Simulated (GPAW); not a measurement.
## CO in line between two Li chains: current against bias, fitted and tested on a withheld row

System: CO in line between two Li chains, 10 Li, 1 C and 1 O in the cell. Cell as run: a = 9.000, b = 9.000, c = 31.547 Å, angles 90.0, 90.0, 90.0°, 12 atoms. From the study “Settings that the conductance of CO in line between two Li chains needs”.

Method: GPAW LCAO, PAW setups; Landauer transmission from Green's functions with principal layers (ASE), zero bias; GPAW LCAO, PAW setups; Landauer transmission from Green's functions with principal layers (ASE), zero bias (GPAW 26.7.0). Settings shared by all rows: DZP basis, LDA, grid spacing 0.18 Å, smearing width 0.1 eV, energies (-2, 2, 0.05) eV, broadening 0.0001 eV, 1×1×3 SCF mesh, 13 k-points along the leads, period 8.85 Å, temperature 300 K. The geometry was built from estimated bond lengths and not relaxed, so the numbers describe this model structure. The currents use the zero-bias T(E) throughout, which holds only while the bias is small against the distance to the nearest feature.

Current through one cell, from the zero-bias transmission. not self-consistent under bias; the bias window is split evenly.

Results; the value marked ? is withheld:

```
bias (V)  current (μA)
     0.1       0.00985
     0.2       0.01955
     0.5             ?
       1       0.08088
     1.5       0.10046
       2       0.10170
```

**Question.** Fit the rows given and predict the current at bias = 0.5 V.

**Law.** With a transmission fixed at zero bias and a window split evenly, the current is odd in the bias: the first term is the conductance and the next ones follow the change of the transmission across the window. In symbols, I = c1 V + c3 V³ + c5 V⁵, with current in μA.

**Fit.** Least squares on 5 rows gives c1 = 0.0947339, c3 = -0.014246 and c5 = 8.1992e-4.

```
bias (V)  computed       fit  computed − fit
     0.1   0.00985  0.009459        0.000391
     0.2   0.01955  0.018833        0.000717
       1   0.08088  0.081308       -0.000428
     1.5   0.10046  0.100247        0.000213
       2   0.10170  0.101737       -0.000037
```

In this fit the linear term is a conductance of 0.00122 G₀ (G₀ = 77.48 μS).

**Prediction.** At bias = 0.5 V the law predicts 0.045612 μA. The computed value is 0.04644 μA, 0.000828 above the prediction (1.8 % of it). The row lies between fitted rows, so this is an interpolation. The miss is 2 times the rms residual of the fit, 0.000423.

The run (GPAW, transmission, LDA, LCAO, Li10CO, 12 atoms, k-mesh 1×1×3, basis dzp, transverse mesh 1×1) took 54 s on 2 threads of Intel Xeon 6975P-C (Granite Rapids), shared host.

[Logs are printed without paths, hosts, clocks, repeated set-up lines and the standing remarks that a program may print on its own settings, such as how far it seeks lower states.]

[Hosts, paths, dates, database ids (printed as entryN), source tags and the programs' standing remarks are cut or masked in the printed files.]
